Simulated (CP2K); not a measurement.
**Near-edge X-ray absorption of vinyloxirane by TDDFT**

Where do the core excitations of vinyloxirane lie (C K edge), and which settings decide that?

Method: linear-response TDDFT with core-valence separation, all-electron GAPW, in CP2K 2026.2.

**1. The starting structure**

Bond lengths: C1–C2 1.339 Å, C2–C3 1.466 Å, C3–C4 1.509 Å, C3–O5 1.437 Å, C4–O5 1.432 Å, C1–H6 1.086 Å, C1–H7 1.085 Å, C2–H8 1.088 Å, C3–H9 1.086 Å, C4–H10 1.083 Å, C4–H11 1.083 Å. Angles: C1–C2–C3 125.7°, C1–C2–H8 118.1°, C3–C2–H8 116.2°, C2–C1–H6 120.9°, C2–C1–H7 121.2°, H6–C1–H7 117.9°, C2–C3–C4 118.3°, C2–C3–O5 122.7°, C2–C3–H9 113.6°, C4–C3–O5 58.1°, C4–C3–H9 117.2°, O5–C3–H9 116.1°, C3–C4–O5 58.5°, C3–C4–H10 119.5°.

**2. Geometry**

The start structure is a rough guess, built from the bonding pattern.

The input, run.inp:

```
&GLOBAL
  PROJECT mol
  RUN_TYPE GEO_OPT
  PRINT_LEVEL LOW
  PREFERRED_DIAG_LIBRARY SCALAPACK
&END GLOBAL
&MOTION
  &GEO_OPT
    OPTIMIZER BFGS
    MAX_ITER 60
    MAX_FORCE 6.0E-4
    MAX_DR 6.0E-3
    RMS_DR 3.0E-3
  &END GEO_OPT
&END MOTION
&FORCE_EVAL
  &DFT
    BASIS_SET_FILE_NAME BASIS_MOLOPT_UZH
    POTENTIAL_FILE_NAME POTENTIAL_UZH
    CHARGE 0
    &MGRID
      CUTOFF 320
      REL_CUTOFF 40
    &END MGRID
    &SCF
      EPS_SCF 1.0E-6
      MAX_SCF 60
    &END SCF
    &XC
      &XC_FUNCTIONAL PBE
      &END XC_FUNCTIONAL
    &END XC
  &END DFT
  &SUBSYS
    &CELL
      ABC 13 13 13
      PERIODIC XYZ
    &END CELL
    &TOPOLOGY
      &CENTER_COORDINATES
      &END CENTER_COORDINATES
    &END TOPOLOGY
    &COORD
      C     1.845300    0.316000    0.336600
      C     0.823900   -0.274500   -0.297400
      C    -0.508700   -0.514400    0.264200
      C    -1.674700    0.254900   -0.305500
      O    -1.215800    0.473100    1.032800
      H     1.735600    0.678800    1.354400
      H     2.804300    0.453900   -0.151100
      H     0.984000   -0.619100   -1.316900
      H    -0.684700   -1.549500    0.539800
      H    -1.492100    1.043400   -1.024700
      H    -2.617000   -0.262700   -0.432200
    &END COORD
    &KIND C
      BASIS_SET TZV2P-MOLOPT-PBE-GTH-q4
      POTENTIAL GTH-PBE-q4
    &END KIND
    &KIND O
      BASIS_SET TZV2P-MOLOPT-PBE-GTH-q6
      POTENTIAL GTH-PBE-q6
    &END KIND
    &KIND H
      BASIS_SET TZV2P-MOLOPT-PBE-GTH-q1
      POTENTIAL GTH-PBE-q1
    &END KIND
  &END SUBSYS
&END FORCE_EVAL
```

Command:

```console
OMP_NUM_THREADS=2 cp2k.psmp -i run.inp -o run.out
```

Numbers of over 12 decimals in the logs are rounded to 6 here.

What it wrote:

```text
 [... set-up and first SCF ...]
    16 DIIS/Diag.  0.30E-06    1.0     0.00000022       -42.2652490956 -3.61E-12
  *** SCF run converged in    16 steps ***
  Electronic density on regular grids:        -28.0000000058       -0.0000000058
  Core density on regular grids:               27.9999999982       -0.0000000018
  Total charge density on r-space grids:       -0.0000000076
  Total charge density g-space grids:          -0.0000000076
  Overlap energy of the core charge distribution:               3.06048e-06
[...]
Total charge density on r-space grids:        0.0000000539
  Total charge density g-space grids:           0.0000000539
  Overlap energy of the core charge distribution:               2.67222e-06
  Self energy of the core charge distribution:               -103.306353
  Core Hamiltonian energy:                                     31.396860
  Hartree energy:                                              42.199330
  Exchange-correlation energy:                                -12.562567
  Total energy:                                               -42.272728
 ENERGY| Total FORCE_EVAL ( QS ) energy [hartree]            -42.272728
```

Wall time 7.6 min (2 threads of Arm Neoverse V2, shared host); peak memory 1.2 GiB; 13 min of CPU time.

The optimisation converged. Bond lengths (Å): C1–C2 1.337, C2–C3 1.483, C3–C4 1.484, C3–O5 1.448, C4–O5 1.445, C–H 1.089 to 1.096.

**3. C K edge, PBEh(45%), aug-cc-pVDZ**

One atom of each bonding pattern is excited: C1 (bonded to C and 2 H), C2 (bonded to 2 C and H), C3 (bonded to 2 C, O and H) and C4 (bonded to C, O and 2 H).

The input, run.inp:

```
&GLOBAL
  PROJECT mol
  RUN_TYPE ENERGY
  PRINT_LEVEL LOW
  PREFERRED_DIAG_LIBRARY SCALAPACK
&END GLOBAL
&FORCE_EVAL
  &DFT
    BASIS_SET_FILE_NAME EMSL_BASIS_SETS
    POTENTIAL_FILE_NAME POTENTIAL
    AUTO_BASIS RI_XAS MEDIUM
    CHARGE 0
    &MGRID
      CUTOFF 300
      REL_CUTOFF 50
      NGRIDS 5
    &END MGRID
    &QS
      METHOD GAPW
    &END QS
    &POISSON
      PERIODIC NONE
      PSOLVER WAVELET
    &END POISSON
    &SCF
      SCF_GUESS ATOMIC
      EPS_SCF 1.0E-07
      MAX_SCF 60
    &END SCF
    &XC
      &XC_FUNCTIONAL
        &HYB_GGA_XC_PBEH
          _BETA 0.45
        &END HYB_GGA_XC_PBEH
      &END XC_FUNCTIONAL
      &HF
        FRACTION 0.45
        &MEMORY
          MAX_MEMORY 4800
        &END MEMORY
      &END HF
    &END XC
    &XAS_TDP
      &DONOR_STATES
        DEFINE_EXCITED BY_INDEX
        ATOM_LIST 1 2 3 4
        STATE_TYPES 1s 1s 1s 1s
        N_SEARCH 5
        LOCALIZE
      &END DONOR_STATES
      TAMM_DANCOFF T
      N_EXCITED 30
      GRID C 150 200
      &KERNEL
        RI_REGION 3
        &XC_FUNCTIONAL
          &HYB_GGA_XC_PBEH
            _BETA 0.45
          &END HYB_GGA_XC_PBEH
        &END XC_FUNCTIONAL
        &EXACT_EXCHANGE
          FRACTION 0.45
        &END EXACT_EXCHANGE
      &END KERNEL
    &END XAS_TDP
    &LOCALIZE
    &END LOCALIZE
  &END DFT
  &SUBSYS
    &CELL
      ABC 14 14 14
      PERIODIC NONE
    &END CELL
    &TOPOLOGY
      &CENTER_COORDINATES
      &END CENTER_COORDINATES
    &END TOPOLOGY
    &COORD
      C     1.704043    0.437918    0.254035
      C     0.883776   -0.514882   -0.201510
      C    -0.550905   -0.629527    0.155981
      C    -1.558963    0.359301   -0.298975
      O    -1.097124    0.351267    1.070411
      H     1.344974    1.197624    0.948965
      H     2.749244    0.474799   -0.049875
      H     1.255850   -1.287953   -0.880160
      H    -0.914001   -1.648403    0.335310
      H    -1.218705    1.211560   -0.893560
      H    -2.598187    0.048296   -0.440621
    &END COORD
    &KIND C
      BASIS_SET aug-cc-pVDZ
      POTENTIAL ALL
    &END KIND
    &KIND O
      BASIS_SET aug-cc-pVDZ
      POTENTIAL ALL
    &END KIND
    &KIND H
      BASIS_SET aug-cc-pVDZ
      POTENTIAL ALL
    &END KIND
  &END SUBSYS
&END FORCE_EVAL
```

What it wrote:

```text
[banner, memory and clock lines left out]
 [... set-up lines ...]
 [... banner ...]
 TOTAL NUMBERS AND MAXIMUM NUMBERS
  Total number of            - Atomic kinds:                                   3
                             - Atoms:                                         11
                             - Shell sets:                                    70
                             - Shells:                                        75
                             - Primitive Cartesian functions:                127
                             - Cartesian basis functions:                    179
                             - Spherical basis functions:                    169
  Maximum angular momentum of the orbital basis functions:                     2
 SCF PARAMETERS         Density guess:                                    ATOMIC
                        max_scf:                                              60
                        max_scf_history:                                       0
                        max_diis:                                              4
                        eps_scf:                                        1.00E-07
                        eps_scf_history:                                0.00E+00
                        eps_diis:                                       1.00E-01
                        eps_eigval:                                     1.00E-05
                        level_shift [a.u.]:                             0.000000
                        Mixing method:                           DIRECT_P_MIXING
                        No outer SCF
 Extrapolation method: initial_guess
 Number of electrons:                                                         38
 Number of occupied orbitals:                                                 19
 Number of molecular orbitals:                                                19
 Number of orbital functions:                                                169
 Number of independent orbital functions:                                    169
 SCF WAVEFUNCTION OPTIMIZATION
  Step     Update method      Time    Convergence         Total energy    Change
     1 P_Mix/Diag. 0.40E+00    9.9     0.79696615      -232.2499081397 -2.32E+02
     2 P_Mix/Diag. 0.40E+00    2.7     0.45972808      -231.5466761813  7.03E-01
     3 P_Mix/Diag. 0.40E+00    2.7     0.27017274      -231.2424210899  3.04E-01
     4 P_Mix/Diag. 0.40E+00    2.7     0.16037348      -231.1046925332  1.38E-01
     5 P_Mix/Diag. 0.40E+00    2.8     0.09558092      -231.0387022646  6.60E-02
     6 DIIS/Diag.  0.44E-02    2.8     0.07018670      -231.0052747524  3.34E-02
     7 DIIS/Diag.  0.14E-02    2.8     0.00244697      -230.9642780214  4.10E-02
     8 DIIS/Diag.  0.30E-02    2.8     0.00488115      -230.9642696785  8.34E-06
     9 DIIS/Diag.  0.18E-03    2.8     0.00018237      -230.9642808145 -1.11E-05
    10 DIIS/Diag.  0.48E-04    2.8     0.00007852      -230.9642808811 -6.66E-08
    11 DIIS/Diag.  0.11E-04    2.8     0.00000750      -230.9642808858 -4.65E-09
    12 DIIS/Diag.  0.83E-05    2.8     0.00000379      -230.9642808859 -9.58E-11
    13 DIIS/Diag.  0.44E-05    2.8     0.00000150      -230.9642808859 -2.40E-11
    14 DIIS/Diag.  0.78E-06    2.7     0.00000046      -230.9642808859 -7.82E-12
    15 DIIS/Diag.  0.24E-06    2.7     0.00000025      -230.9642808859 -3.41E-13
    16 DIIS/Diag.  0.13E-06    2.7     0.00000009      -230.9642808859 -1.71E-13
  *** SCF run converged in    16 steps ***
  Electronic density on regular grids:        -28.6787803611        9.3212196389
  Core density on regular grids:               38.0000000000       -0.0000000000
  Hard and soft densities (Lebedev):         -196.9841281458     -187.6629082286
  Total Rho_soft + Rho1_hard - Rho1_soft      -38.0000002783
  Total charge density (r-space):              -0.0000002783
  Total Rho_soft + Rho0_soft (g-space):        -0.0000003432
  Overlap energy of the core charge distribution:               9.54206e-06
  Self energy of the core charge distribution:               -197.823950
  Core Hamiltonian energy:                                    -33.043581
  Hartree energy:                                              72.250604
  Exchange-correlation energy:                                 -7.673154
  Hartree-Fock Exchange energy:                               -13.956980
  GAPW| Exc from hard and soft atomic rho1:                   -10.582101
  GAPW| local Eh = 1 center integrals:                        -40.135128
  Total energy:                                              -230.964281
  !===========================================================================!
  !                              XAS TDP                                      !
  !    Starting TDDFPT driven X-rays absorption spectroscopy calculations     !
  !===========================================================================!
  # Create and initialize the XAS_TDP environment
 LOCALIZE| The spread relative to a set of orbitals is computed
 LOCALIZE| Orbitals to be localized: Those with index between          1 and        5
 LOCALIZE| Spread defined by the Berry phase operator
 LOCALIZE| Optimal unitary transformation generated by Jacobi algorithm
  XAS_TDP| Reference calculation: Restricted Closed-Shell Kohn-Sham
  XAS_TDP| Tamm-Dancoff Approximation (TDA): On
  XAS_TDP| Transition Dipole Representation: VELOCITY
  XAS_TDP| EPS_PGF_XAS: 1.0E-05 (= EPS_PGF_ORB)
  XAS_TDP| EPS_FILTER: 1.0E-10
  XAS_TDP| Radial Grid(s) Info: Kind,  na,  nr
                                   C, 150, 200
  XAS_TDP| RI Region's Radius:  3.00 Ang
  XAS_TDP| XC Kernel Functional(s) used for the kernel:
 [... set-up lines ...]
  XAS_TDP| Exact Exchange Kernel: Yes
  EXACT_EXCHANGE| Scale: 0.450
  EXACT_EXCHANGE| Potential : Coulomb
  EXACT_EXCHANGE| EPS_SCREENING: 1.0E-08
  XAS_TDP| Overlap matrix occupation:  1.00
  # Localizing core orbitals for better identification
    Spread Functional     sum_in -w_i ln(|z_in|^2)    sum_in w_i(1-|z_in|^2)
                          sum_in w_i(1-|z_in|^2)/n
    Initial Spread (Berry) :                 0.4801286713        0.4796734053
                                             0.0959346811
    Localization by iterative Jacobi rotation
    Localization  for spin   1 converged in      2 iterations
    Spread Functional     sum_in -w_i ln(|z_in|^2)    sum_in w_i(1-|z_in|^2)
                          sum_in w_i(1-|z_in|^2)/n
    Total Spread (Berry) :                   0.4471609597        0.4467700645
                                             0.0893540129
  # Diagonalize localized MOs wrt the KS matrix in the subspace of each excited
    atom for better donor state identification.
  # Assign the relevant subset of the    5  lowest energy MOs to excited atoms
                    Associated    Associated        Distance to   MO spread (Ang^2)
  Spin  MO index    atom index     atom kind    MO center (Ang)   -w_i ln(|z_ij|^2)
     1         2             3             C          1.158E-04           2.755E-02
     1         3             4             C          1.231E-04           2.756E-02
     1         4             2             C          8.783E-06           2.757E-02
     1         5             1             C          8.979E-06           2.757E-02
  # Integrating the xc kernel on the atomic grids ...
      Excited atom, natoms in RI_REGION:
                 1                    7
                 2                   10
                 3                   10
                 4                    7
  # Computing the RI 3-center Coulomb integrals ...
  # Computing the RI 3-center Exchange integrals for batch    1(/   2) of 2 atoms of kind: C
  # Start of calculations for donor state of type 1s for atom   2 of kind C
    The following localized MO(s) have been associated with the donor state(s)
    based on the overlap with the components of a minimal STO basis:
                                             Spin   MO index     overlap(sum)
                                                1          4          0.98545
    The next best overlap for spin 1 is 0.00000 for MO with index    1
    Mulliken population analysis retricted to the associated MO(s) yields:
                                                  Spin  MO index     charge
                                                     1         4      0.985
    Calculations done:
    First singlet XAS excitation energy (eV):                281.203713
  # Start of calculations for donor state of type 1s for atom   3 of kind C
    The following localized MO(s) have been associated with the donor state(s)
    based on the overlap with the components of a minimal STO basis:
                                             Spin   MO index     overlap(sum)
                                                1          2          0.98717
    The next best overlap for spin 1 is 0.00000 for MO with index    1
    Mulliken population analysis retricted to the associated MO(s) yields:
                                                  Spin  MO index     charge
                                                     1         2      0.987
    Calculations done:
    First singlet XAS excitation energy (eV):                284.536721
  # Computing the RI 3-center Exchange integrals for batch    2(/   2) of 2 atoms of kind: C
  # Start of calculations for donor state of type 1s for atom   1 of kind C
    The following localized MO(s) have been associated with the donor state(s)
    based on the overlap with the components of a minimal STO basis:
                                             Spin   MO index     overlap(sum)
                                                1          5          0.98783
    The next best overlap for spin 1 is 0.00000 for MO with index    1
    Mulliken population analysis retricted to the associated MO(s) yields:
                                                  Spin  MO index     charge
                                                     1         5      0.987
    Calculations done:
    First singlet XAS excitation energy (eV):                280.846749
  # Start of calculations for donor state of type 1s for atom   4 of kind C
    The following localized MO(s) have been associated with the donor state(s)
    based on the overlap with the components of a minimal STO basis:
                                             Spin   MO index     overlap(sum)
                                                1          3          0.99163
    The next best overlap for spin 1 is 0.00000 for MO with index    1
    Mulliken population analysis retricted to the associated MO(s) yields:
                                                  Spin  MO index     charge
                                                     1         3      0.991
    Calculations done:
    First singlet XAS excitation energy (eV):                284.340061
  !===========================================================================!
  !     End of TDDFPT driven X-rays absorption spectroscopy calculations      !
  !===========================================================================!
 ENERGY| Total FORCE_EVAL ( QS ) energy [hartree]           -230.964281
```

The job ended after 67 s (2 threads; peak memory 2 GiB; 1.9 min of CPU time).

169 basis functions. The leading line of an atom is its first one with 35 % of the strongest within 2.5 eV of its lowest line over the strength cut. The first lines with a strength over 0.0015, states within 0.01 eV together:

```
                       atom  energy (eV)  states  strength, one atom
   C1 (bonded to C and 2 H)       280.85       1              0.0510
                                  284.09       1              0.0066
                                  284.67       1              0.0087
                                  285.08       1              0.0034
                                  285.21       1              0.0039
                                  285.69       1              0.0033
                                  286.08       1              0.0039
   C2 (bonded to 2 C and H)       281.20       1              0.0514
                                  284.27       1              0.0127
                                  285.37       1              0.0015
                                  286.65       1              0.0037
                                  286.93       1              0.0092
                                  287.38       1              0.0018
                                  287.45       1              0.0015
C3 (bonded to 2 C, O and H)       284.54       1              0.0259
                                  285.55       1              0.0200
                                  286.04       1              0.0131
                                  286.39       1              0.0205
                                  286.68       1              0.0020
                                  287.87       1              0.0033
                                  288.11       1              0.0033
C4 (bonded to C, O and 2 H)       284.34       1              0.0431
                                  285.45       1              0.0020
                                  285.55       1              0.0203
                                  286.03       1              0.0169
                                  286.55       1              0.0031
                                  287.09       1              0.0044
                                  287.22       1              0.0043
```

On this uncorrected scale the thresholds (GW2X ionisation energy less its shift, from the run below) lie at C1 285.9, C2 286.3, C3 287.7 and C4 287.5 eV; lines above them are discretised continuum.

Broadened with Gaussians of full width 0.5 eV, alike atoms added (oscillator strength per eV; rows of zeros left out):

```
E (eV)    sum     C1     C2     C3
280.25  0.002  0.002  0.000  0.000
280.50  0.026  0.025  0.000  0.000
280.75  0.096  0.086  0.010  0.000
281.00  0.135  0.074  0.061  0.000
281.25  0.110  0.016  0.094  0.000
281.50  0.037  0.001  0.037  0.000
281.75  0.004  0.000  0.004  0.000
283.75  0.006  0.004  0.001  0.000
284.00  0.047  0.012  0.011  0.002
284.25  0.129  0.012  0.024  0.020
284.50  0.136  0.014  0.013  0.048
284.75  0.062  0.018  0.002  0.030
285.00  0.026  0.015  0.002  0.006
285.25  0.050  0.013  0.006  0.015
285.50  0.094  0.008  0.006  0.038
285.75  0.086  0.010  0.003  0.034
286.00  0.090  0.015  0.003  0.035
286.25  0.089  0.016  0.005  0.047
286.50  0.073  0.014  0.011  0.039
286.75  0.066  0.024  0.020  0.015
287.00  0.060  0.022  0.020  0.004
287.25  0.049  0.015  0.011  0.003
287.50  0.060  0.020  0.012  0.005
287.75  0.064  0.021  0.013  0.009
288.00  0.062  0.012  0.011  0.014
288.25  0.089  0.006  0.018  0.022
288.50  0.084  0.003  0.021  0.027
288.75  0.046  0.001  0.015  0.019
289.00  0.049  0.002  0.006  0.032
289.25  0.052  0.003  0.002  0.035
289.50  0.043  0.004  0.007  0.022
289.75  0.038  0.004  0.011  0.015
290.00  0.028  0.004  0.006  0.014
290.25  0.028  0.003  0.006  0.014
290.50  0.030  0.002  0.013  0.008
290.75  0.040  0.005  0.011  0.015
```

[end of part 1 of 3]

[Banner, clock and machine lines of the logs are left out without a mark of their own.]

[Logs are printed without paths, hosts, clocks, repeated set-up lines and the standing remarks that a program may print on its own settings, such as how far it seeks lower states.]

[Hosts, paths, dates, database ids (printed as entryN), source tags and the programs' standing remarks are cut or masked in the printed files.]
